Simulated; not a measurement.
# Decaying states in the gap of CaMg2WO6

Wanted: the relaxed cell of CaMg2WO6, its band edges and its decay constants. It is built by putting W for Mo, Mg for Ba in the Ba2CaMoO6 structure of space group Fm-3m, with the volume rescaled by atomic radii. The parent structure comes from the Materials Project.

Method: r2SCAN DFT, plane waves, PAW files, in the first sound run; inputs show where later runs differ.

The structure was built from a prototype and need not be the compound's stable phase.

### 1. The structure

It takes space group Fm-3m (No. 225, cubic). The conventional cell has a = 7.760 Å, b = 7.760 Å, c = 7.760 Å, α = 90.00°, β = 90.00°, γ = 90.00°. Nearest to Mg lie 12 O at 2.75 Å. Nearest to Ca lie 6 O at 2.10 Å. Nearest to W lie 6 O at 1.78 Å. Nearest to O lie 1 W at 1.78 Å and 1 Ca at 2.10 Å. It derives from Ba2CaMoO6. W for Mo, Mg for Ba in the Ba2CaMoO6 structure of space group Fm-3m. Farther neighbours and most contacts between anions are not listed.

### 2. Cell and atoms at rest

The substituted atoms don't fit the parent's cell, so cell and atoms relax together. A small smearing keeps the run stable in case the gap closes on the way.

input.yaml

```yaml
crystal:
  lattice:
    - [0.0, 3.8800310238, 3.8800310238]
    - [3.8800310238, 0.0, 3.8800310238]
    - [3.8800310238, 3.8800310238, 0.0]
  atoms:
    - { symbol: Mg, position: [0.75, 0.75, 0.75] }
    - { symbol: Mg, position: [0.25, 0.25, 0.25] }
    - { symbol: Ca, position: [0.0, 0.0, 0.0] }
    - { symbol: W, position: [0.5, 0.5, 0.5] }
    - { symbol: O, position: [0.729762, 0.729762, 0.270238] }
    - { symbol: O, position: [0.270238, 0.729762, 0.270238] }
    - { symbol: O, position: [0.729762, 0.270238, 0.270238] }
    - { symbol: O, position: [0.270238, 0.270238, 0.729762] }
    - { symbol: O, position: [0.729762, 0.270238, 0.729762] }
    - { symbol: O, position: [0.270238, 0.729762, 0.729762] }
kpoints:
  mp_grid: { grid: [6, 6, 6] }
scf:
  occupations: { method: gaussian, width: 0.03 }
hamiltonian:
  xc: r2scan
output:
  forces: true
  stress: true
relax:
  f_tol: 0.02
  max_steps: 60
  cell: {}
```

Command:

```
$ dft run input.yaml --threads 2 --pin off --max-ram 4096MiB --backend cpu --events-out ev --progress --plain --runs-dir out
```

Numbers of over 12 decimals in the logs are rounded to 6 here.

Output:

```text
Engine: dft, aarch64-unknown-linux-gnu
Pseudopotentials: kind: paw
Pseudopotential: Mg, paw, valence charge 10, recommended cutoff 500 eV (meta_gga), Mg.paw
Pseudopotential: Ca, paw, valence charge 10, recommended cutoff 500 eV (meta_gga), Ca.paw
Pseudopotential: W, paw, valence charge 14, recommended cutoff 500 eV (meta_gga), W.paw
Pseudopotential: O, paw, valence charge 6, recommended cutoff 500 eV (meta_gga), O.paw
Functional definition: r2SCAN
  parameter k0 = 0.174
  parameter k1 = 0.065
  parameter a1 = 4.9479
  exchange = r2scan_x(k0 = k0, k1 = k1, a1 = a1)
  correlation = r2scan_c
Crystal: 10 atoms, lattice volume = 116.825 Å³
Basis set: ecut = 500 eV, 2975 PW (Γ), exchange–correlation on 180×180×180 points (64 copies of the dense FFT grid, shifted against one another)
Bands: 50, of which v1, the nominal top of the filled ones, is band 40 counted from 1 (39 counted from 0)
Symmetry: 48 space group operations
Space group: Fm-3m (ITA 225), of the structure as read, at distance tolerance 4.9e-5 Å
k-points: 16 of 216
Non-local potential: Mg, projectors of the file, l = 0: 3, l = 1: 2, l = 2: 1
Non-local potential: Ca, projectors of the file, l = 0: 3, l = 1: 2, l = 2: 2
Non-local potential: W, projectors of the file, l = 0: 3, l = 1: 2, l = 2: 2, l = 3: 1
Non-local potential: O, projectors of the file, l = 0: 2, l = 1: 2, l = 2: 1
PAW form: soft (Blöchl's): semilocal exchange-correlation on the pseudo side does not see the compensation charge
PAW frozen core: Mg, regenerated for the run's functional (the file was generated under x = pbe(κ = 0.804, μ = 0.219515), c = pbe(β = 0.066725))
PAW frozen core: Ca, regenerated for the run's functional (the file was generated under x = pbe(κ = 0.804, μ = 0.219515), c = pbe(β = 0.066725))
PAW frozen core: W, regenerated for the run's functional (the file was generated under x = pbe(κ = 0.804, μ = 0.219515), c = pbe(β = 0.066725))
PAW frozen core: O, regenerated for the run's functional (the file was generated under x = pbe(κ = 0.804, μ = 0.219515), c = pbe(β = 0.066725))
PAW one-centre angular grid: Mg, 302 points (default); XC on 224 Gauss nodes
PAW one-centre angular grid: Ca, 302 points (default); XC on 160 Gauss nodes
PAW one-centre angular grid: W, 590 points (default); XC on 160 Gauss nodes
PAW one-centre angular grid: O, 302 points (default); XC on 160 Gauss nodes
Initial density: superposition of atomic densities (neutral atoms: chi_scale 0, normalization atom), corrected by the library's trained network
Initial wavefunctions: pseudopotential atomic-orbital guess
Functional: x = r2scan, c = r2scan; τ floored in thin density (d = 2e-4 eV/Å³)
SCF iter   1: F=—  HF=-19486.732211 eV  |F-HF|=—  |Δ(HF+E_count)|=         —  Δρ=1.15e-2  dr2=1.51e-1  dr2_τ=8.44e-1  ethr=1.77e-3  ⟨swp⟩=7.2  Hψ=3294  notcnv=0  defer=8
preconditioner: auto → Resta (q_TF=auto, 2.561 Å⁻¹)  ε∞=4.0  [insulator: Δε(μ)=2.252 eV  Ē_g=14.676 eV  σ=0.030 eV  W_gap=1.00  n_scr=26 (ndim 8)  ℏωp=25.2 eV  f_vac=0.000  D(μ)=0.00/eV (n_scr^D=0)  ε∞_Penn≈4.0]
SCF iter   2: F=—  HF=-19486.984885 eV  |F-HF|=—  |Δ(HF+E_count)|=   2.53e-1  Δρ=5.61e-3  dr2=2.38e-2  dr2_τ=5.14e-3  ethr=1.89e-4  ⟨swp⟩=2.2  Hψ=1487  notcnv=0  defer=77
SCF iter   3: F=—  HF=-19486.984149 eV  |F-HF|=—  |Δ(HF+E_count)|=   7.36e-4  Δρ=2.01e-3  dr2=3.96e-3  dr2_τ=2.70e-4  ethr=2.98e-5  ⟨swp⟩=2.1  Hψ=846  notcnv=0  defer=13
automatic band count: iteration 3 solves 46 bands in place of 50: the levels show a gap, and the empty bands left out lie too high to hold charge; the band table lists the bands solved (type scf.n_extra_bands for more)
SCF iter   4: F=—  HF=-19486.983734 eV  |F-HF|=—  |Δ(HF+E_count)|=   4.15e-4  Δρ=3.43e-4  dr2=1.43e-4  dr2_τ=9.82e-6  ethr=4.95e-6  ⟨swp⟩=2.0  Hψ=998  notcnv=0  defer=13
SCF iter   5: F=—  HF=-19486.983732 eV  |F-HF|=—  |Δ(HF+E_count)|=   1.85e-6  Δρ=8.97e-5  dr2=9.67e-6  dr2_τ=1.22e-6  ethr=1.78e-7  ⟨swp⟩=2.0  Hψ=1092  notcnv=0  defer=13
SCF iter   6: F=—  HF=-19486.983845 eV  |F-HF|=—  |Δ(HF+E_count)|=   1.13e-4  Δρ=2.14e-5  dr2=5.87e-7  dr2_τ=1.21e-7  ethr=1.21e-8  ⟨swp⟩=2.0  Hψ=1352  notcnv=0  defer=13
SCF iter   7: F=-19486.983845 eV  HF=-19486.983845 eV  |F-HF|=1.44e-8  |Δ(HF+E_count)|=   1.29e-7  Δρ=5.34e-6  dr2=1.82e-8  dr2_τ=3.53e-9  ethr=1.25e-10  ⟨swp⟩=5.0  Hψ=2774  notcnv=0
SCF 1 converged in 7 iterations: F = -19486.983845 eV  dr2 = 1.82e-8
  greatest PAW one-centre occupation: 1.000 electrons in one spin orbital (limit 2), on the Mg atom at site 1 (counted from 0), in its partial waves of l = 0
relax step   1: F+E_penalty+E_count = -19486.98384517 eV  Δ(F+E_penalty+E_count) = +0.000e0 eV  max|allowed force component| = 4.906e0 eV/Å  Δτ_max = 0.0000 Å  P = +34.673 GPa  Ω = 116.825 Å³  (7 SCF iters, dr2 threshold 1.00e-7 eV, accepted)
Crystal: 10 atoms, lattice volume = 132.126 Å³
Basis set: ecut = 500 eV, 3383 PW (Γ), exchange–correlation on 180×180×180 points (64 copies of the dense FFT grid, shifted against one another)
Initial density: handed on by an earlier stage of this run
Initial wavefunctions: those handed on with the density
iter 1 solved again at ethr=8.15e-4 eV; its pass at ethr=3.10e-3 eV (dr2=6.52e-1 eV) is discarded
SCF iter   1: F=—  HF=-19487.974990 eV  |F-HF|=—  |Δ(HF+E_count)|=         —  Δρ=2.29e-2  dr2=6.48e-1  dr2_τ=1.99e0  ethr=8.15e-4  ⟨swp⟩=1.6  Hψ=3443  notcnv=0
automatic band count: iteration 1 solves 46 bands in place of 50: the levels show a gap, and the empty bands left out lie too high to hold charge; the band table lists the bands solved (type scf.n_extra_bands for more)
preconditioner: auto → Resta (q_TF=auto, 2.509 Å⁻¹)  ε∞=5.1  [insulator: Δε(μ)=1.158 eV  Ē_g=11.701 eV  σ=0.030 eV  W_gap=1.00  n_scr=26 (ndim 8)  ℏωp=23.7 eV  f_vac=0.036  D(μ)=0.00/eV (n_scr^D=0)  ε∞_Penn≈5.1]
SCF iter   2: F=—  HF=-19488.962969 eV  |F-HF|=—  |Δ(HF+E_count)|=   9.88e-1  Δρ=8.78e-3  dr2=1.13e-1  dr2_τ=1.18e-2  ethr=8.10e-4  ⟨swp⟩=2.4  Hψ=1127  notcnv=0
SCF iter   3: F=—  HF=-19488.945066 eV  |F-HF|=—  |Δ(HF+E_count)|=   1.79e-2  Δρ=3.35e-3  dr2=2.18e-2  dr2_τ=1.38e-3  ethr=1.41e-4  ⟨swp⟩=3.1  Hψ=1382  notcnv=0  defer=1
SCF iter   4: F=—  HF=-19488.941140 eV  |F-HF|=—  |Δ(HF+E_count)|=   3.93e-3  Δρ=7.19e-4  dr2=9.29e-4  dr2_τ=1.50e-4  ethr=2.72e-5  ⟨swp⟩=2.2  Hψ=1243  notcnv=0  defer=1
SCF iter   5: F=—  HF=-19488.941280 eV  |F-HF|=—  |Δ(HF+E_count)|=   1.40e-4  Δρ=2.47e-4  dr2=1.04e-4  dr2_τ=2.67e-5  ethr=1.16e-6  ⟨swp⟩=2.1  Hψ=1129  notcnv=0  defer=1
SCF iter   6: F=—  HF=-19488.941276 eV  |F-HF|=—  |Δ(HF+E_count)|=   3.63e-6  Δρ=9.80e-5  dr2=1.78e-5  dr2_τ=1.28e-6  ethr=1.30e-7  ⟨swp⟩=2.2  Hψ=1183  notcnv=0  defer=1
SCF iter   7: F=-19488.941274 eV  HF=-19488.941274 eV  |F-HF|=2.84e-8  |Δ(HF+E_count)|=   2.30e-6  Δρ=1.70e-5  dr2=3.59e-7  dr2_τ=4.90e-8  ethr=1.25e-9  ⟨swp⟩=3.3  Hψ=3251  notcnv=0
SCF 2 converged in 7 iterations: F = -19488.941274 eV  dr2 = 3.59e-7
relax step   2: F+E_penalty+E_count = -19488.94127407 eV  Δ(F+E_penalty+E_count) = -1.957e0 eV  max|allowed force component| = 2.766e-1 eV/Å  Δτ_max = 0.0386 Å  P = +0.300 GPa  Ω = 132.126 Å³  energy of the carried Pulay correction = -9.041e-3 eV  (7 SCF iters, dr2 threshold 1.00e-6 eV, accepted)
Crystal: 10 atoms, lattice volume = 132.964 Å³
iter 1 solved again at ethr=3.55e-6 eV; its pass at ethr=3.10e-3 eV (dr2=2.84e-3 eV) is discarded
SCF iter   1: F=—  HF=-19488.945316 eV  |F-HF|=—  |Δ(HF+E_count)|=         —  Δρ=1.02e-3  dr2=3.06e-3  dr2_τ=1.39e-2  ethr=3.55e-6  ⟨swp⟩=2.6  Hψ=3196  notcnv=0
automatic band count: iteration 1 solves 46 bands in place of 50: the levels show a gap, and the empty bands left out lie too high to hold charge; the band table lists the bands solved (type scf.n_extra_bands for more)
preconditioner: auto → Resta (q_TF=auto, 2.507 Å⁻¹)  ε∞=4.9  [insulator: Δε(μ)=1.614 eV  Ē_g=12.050 eV  σ=0.030 eV  W_gap=1.00  n_scr=26 (ndim 8)  ℏωp=23.7 eV  f_vac=0.008  D(μ)=0.00/eV (n_scr^D=0)  ε∞_Penn≈4.9]
SCF iter   2: F=—  HF=-19488.947470 eV  |F-HF|=—  |Δ(HF+E_count)|=   2.15e-3  Δρ=4.91e-4  dr2=6.21e-4  dr2_τ=5.13e-5  ethr=3.55e-6  ⟨swp⟩=2.0  Hψ=1171  notcnv=0
SCF iter   3: F=—  HF=-19488.947425 eV  |F-HF|=—  |Δ(HF+E_count)|=   4.56e-5  Δρ=1.55e-4  dr2=5.31e-5  dr2_τ=8.37e-6  ethr=7.76e-7  ⟨swp⟩=2.2  Hψ=1107  notcnv=0
SCF iter   4: F=—  HF=-19488.947415 eV  |F-HF|=—  |Δ(HF+E_count)|=   9.89e-6  Δρ=8.04e-5  dr2=8.81e-6  dr2_τ=1.25e-6  ethr=6.64e-8  ⟨swp⟩=2.1  Hψ=1166  notcnv=0
SCF iter   5: F=—  HF=-19488.947413 eV  |F-HF|=—  |Δ(HF+E_count)|=   1.42e-6  Δρ=3.05e-5  dr2=1.39e-6  dr2_τ=1.87e-7  ethr=1.10e-8  ⟨swp⟩=2.0  Hψ=1185  notcnv=0
SCF iter   6: F=-19488.947413 eV  HF=-19488.947413 eV  |F-HF|=5.94e-9  |Δ(HF+E_count)|=   1.57e-7  Δρ=6.57e-6  dr2=6.76e-8  dr2_τ=5.17e-9  ethr=1.25e-9  ⟨swp⟩=4.7  Hψ=2538  notcnv=0
SCF 3 converged in 6 iterations: F = -19488.947413 eV  dr2 = 6.76e-8
relax step   3: F+E_penalty+E_count = -19488.94741308 eV  Δ(F+E_penalty+E_count) = -6.139e-3 eV  max|allowed force component| = 1.730e-2 eV/Å  Δτ_max = 0.0065 Å  P = -0.042 GPa  Ω = 132.964 Å³  energy of the carried Pulay correction = -9.504e-3 eV  (6 SCF iters, dr2 threshold 1.00e-6 eV, accepted)
[...]
relax step   4: F+E_penalty+E_count = -19488.95473592 eV  Δ(F+E_penalty+E_count) = -7.323e-3 eV  max|allowed force component| = 1.820e-2 eV/Å  Δτ_max = 0.0000 Å  P = -0.053 GPa  Ω = 132.964 Å³  stress off target by 5.33e-2 GPa  SCF on the basis re-selected at this cell (its energy is not comparable with the rows above)  (7 SCF iters)
[...]
relax step   5: F+E_penalty+E_count = -19488.95475766 eV  Δ(F+E_penalty+E_count) = -2.174e-5 eV  max|allowed force component| = 1.782e-3 eV/Å  Δτ_max = 0.0003 Å  P = -0.014 GPa  Ω = 132.959 Å³  energy of the carried Pulay correction = +2.445e-6 eV  (4 SCF iters, dr2 threshold 7.11e-9 eV, accepted)
iter 1 solved again at ethr=3.40e-8 eV; its pass at ethr=3.10e-3 eV (dr2=2.72e-5 eV) is discarded
SCF iter   1: F=—  HF=-19488.954634 eV  |F-HF|=—  |Δ(HF+E_count)|=         —  Δρ=9.97e-7  dr2=6.81e-10  dr2_τ=1.53e-10  ethr=3.40e-8  ⟨swp⟩=4.1  Hψ=5717  notcnv=0
eigensolver tolerance schedule: the retry pair's looser diagonalisation over-reported the residual by 39894.99 of it (diagonalisation noise at 0.78 of the residual, at the tolerance the schedule requests for it); recorded, not acted on — ethr = c·dr2/N_el stays at c = 1.0e-1
preconditioner: auto → Resta (q_TF=auto, 2.507 Å⁻¹)  ε∞=4.0  [insulator: Δε(μ)=1.615 eV  Ē_g=13.552 eV  σ=0.030 eV  W_gap=1.00  n_scr=26 (ndim 8)  ℏωp=23.7 eV  f_vac=0.008  D(μ)=0.00/eV (n_scr^D=0)  ε∞_Penn≈4.0]
SCF iter   2: F=—  HF=-19488.954758 eV  |F-HF|=—  |Δ(HF+E_count)|=   1.23e-4  Δρ=5.78e-7  dr2=2.08e-10  dr2_τ=7.51e-11  ethr=1.00e-12  ⟨swp⟩=3.9  Hψ=2198  notcnv=0
SCF iter   3: F=—  HF=-19488.954758 eV  |F-HF|=—  |Δ(HF+E_count)|=  6.91e-11  Δρ=2.88e-7  dr2=1.37e-10  dr2_τ=4.47e-11  ethr=1.00e-12  ⟨swp⟩=4.9  Hψ=2783  notcnv=0
SCF iter   4: F=-19488.954758 eV  HF=-19488.954758 eV  |F-HF|=1.46e-11  |Δ(HF+E_count)|=  1.82e-11  Δρ=6.98e-8  dr2=6.85e-12  dr2_τ=4.78e-12  ethr=1.00e-12  ⟨swp⟩=4.8  Hψ=2471  notcnv=0
SCF 6 converged in 4 iterations: F = -19488.954758 eV  dr2 = 6.85e-12
relax step   6: F+E_penalty+E_count = -19488.95475766 eV  Δ(F+E_penalty+E_count) = -1.346e-10 eV  max|allowed force component| = 1.788e-3 eV/Å  Δτ_max = 0.0000 Å  P = -0.014 GPa  Ω = 132.959 Å³  stress off target by 1.37e-2 GPa  SCF on the basis re-selected at this cell (its energy is not comparable with the rows above)  (4 SCF iters)
basis re-selected at this cell: Δ(F+E_penalty+E_count) = -1.346e-10 eV, ΔP = -0.000 GPa vs the last step (what re-selecting the basis moved, of the pressure what is left beyond the Pulay correction that the steps carried, after the strain that the cell walked since its last selection, with what the two solves' SCF thresholds leave and, on support functions, any second-order correction that the steps lacked; it is no  [...]
SCF converged after 4 iterations
Free energy (F): -19488.954758 eV
Harris-Foulkes:  -19488.954758 eV  (|F-HF|=1.46e-11)
Internal energy: -19488.954758 eV  (E = F + TS)
E sigma→0 (E₀):  -19488.954758 eV
Fermi energy:    7.484656 eV
--- Per-component energies (eV) ---
  E_band       = -1194.272586
  E_kinetic    = 1940.463245
  E_local      = -7071.347368  (includes V_loc(G=0)·N_el)
  E_nonlocal   = 535.928910
  E_hartree    = 2503.044180
  E_xc         = -881.486189
  E_vxc        = -1169.414403  (∫ρ·V_xc dr)
  E_paw        = -11011.602691  (= ΣΔE_a)
  E_vpaw       = -508.223440  (= ΣTr[D̂ρ^β])
  E_aug_tail   = 0.006416  (compensation charges beyond the density's cutoff)
  E_vtau       = 72.225661  (kinetic-family band-sum trace: ∫τ·v_τ [+ j·A + Jᵃ·Aᵃ] dr)
  E_ewald      = -5502.908584
  E_core_change = -1.052676  (= ΣΔE_core)
  E_smearing   = -0.000000  (= −TS)
  E_closure    = 0.000000  (closes the sum)
  Σ components = -19488.954758   (vs F -19488.954758, Δ=0.00e0)
--- Forces (eV/Å), atoms counted from 1 ---
  atom   1  Mg    -0.00000000    -0.00000000     0.00000000
  atom   2  Mg     0.00000000     0.00000000    -0.00000000
  atom   3  Ca    -0.00000000    -0.00000000     0.00000000
  atom   4  W      0.00000000    -0.00000000     0.00000000
  atom   5  O      0.00000000     0.00000000    -0.00178827
  atom   6  O     -0.00000000     0.00178827     0.00000000
  atom   7  O      0.00178827    -0.00000000    -0.00000000
  atom   8  O     -0.00000000    -0.00000000     0.00178827
  atom   9  O      0.00000000    -0.00178827    -0.00000000
  atom  10  O     -0.00178827    -0.00000000     0.00000000
  max |Σ_I F_I| component: 9.54e-18 eV/Å
--- Stress (GPa, compression-positive) ---
       -0.013658      -0.000000      -0.000000
       -0.000000      -0.013658      -0.000000
       -0.000000       0.000000      -0.013658
  P = ⅓ Tr σ = -0.0137 GPa (-0.137 kbar)
--- Relaxed structure (4 steps of the walk, 4 accepted, 2 SCFs on fresh bases) ---
  F+E_penalty+E_count = -19488.95475766 eV   max|allowed force component| = 1.788e-3 eV/Å   (the final SCF, on the basis selected at the relaxed cell)
  cell:  # Å, volume = 132.9587 Å³
    - [0, 4.051000, 4.051000]
    - [4.051000, 0, 4.051000]
    - [4.051000, 4.051000, 0]
  atoms:
    - { symbol: Mg, position: [0.750000, 0.750000, 0.750000] }
    - { symbol: Mg, position: [0.25, 0.25, 0.25] }
    - { symbol: Ca, position: [6.594579041689846e-19, 3.4649483100404373e-19, -3.464948310040422e-19] }
    - { symbol: W, position: [0.5, 0.5, 0.5] }
    - { symbol: O, position: [0.733869, 0.733869, 0.266131] }
    - { symbol: O, position: [0.266131, 0.733869, 0.266131] }
    - { symbol: O, position: [0.733869, 0.266131, 0.266131] }
    - { symbol: O, position: [0.266131, 0.266131, 0.733869] }
    - { symbol: O, position: [0.733869, 0.266131, 0.733869] }
    - { symbol: O, position: [0.266131, 0.733869, 0.733869] }
```

Wall time 29 s (2 threads of Arm Neoverse V2, shared host); peak memory 0.87 GiB; 55 s of CPU time.

Step by step:

```
step  energy less that of the first step (eV)  largest force component (eV/Å)  pressure (GPa)  volume (Å³)
   1                                   0.0000                          4.9062           34.67       116.82
   2                                  -1.9574                          0.2766            0.30       132.13
   3                                  -1.9636                          0.0173           -0.04       132.96
  4*                                  -1.9709                          0.0182           -0.05       132.96
   5                                  -1.9709                          0.0018           -0.01       132.96
  6*                                  -1.9709                          0.0018           -0.01       132.96
```

Relaxation steps marked * repeat the geometry before them on a plane-wave basis chosen anew for their cell, so energy and pressure can jump there.

The run keeps the 48 symmetry operations that it works with, so distortions that break them were not tested.

```
conventional cell, symmetrised  before  after   change
                         a (Å)   7.760  8.102   +4.4 %
                         b (Å)   7.760  8.102   +4.4 %
                         c (Å)   7.760  8.102   +4.4 %
              volume (Å³/atom)   11.68  13.30  +13.8 %
```

The atoms that moved most (Å, as changes of fractional coordinates times the final cell):

```
atom      dx      dy      dz  length
  O8   0.000   0.000  -0.033   0.033
  O7  -0.033   0.000   0.000   0.033
  O6   0.000  -0.033   0.000   0.033
  O5   0.000   0.000   0.033   0.033
 O10   0.033   0.000   0.000   0.033
  O9   0.000   0.033   0.000   0.033
```

Numbers from this step:

| Quantity | Value |
| --- | --- |
| free energy | -19488.9548 eV |
| Fermi energy | 7.485 eV |
| pressure | -0.01366 GPa |

The largest force component on a free atom ends at 0.0018 eV/Å.

(Continued in part 2 of 4.)

[Logs are printed without paths, hosts, clocks, repeated set-up lines and the standing remarks that a program may print on its own settings, such as how far it seeks lower states.]

[Hosts, paths, dates, database ids (printed as entryN), source tags and the programs' standing remarks are cut or masked in the printed files.]
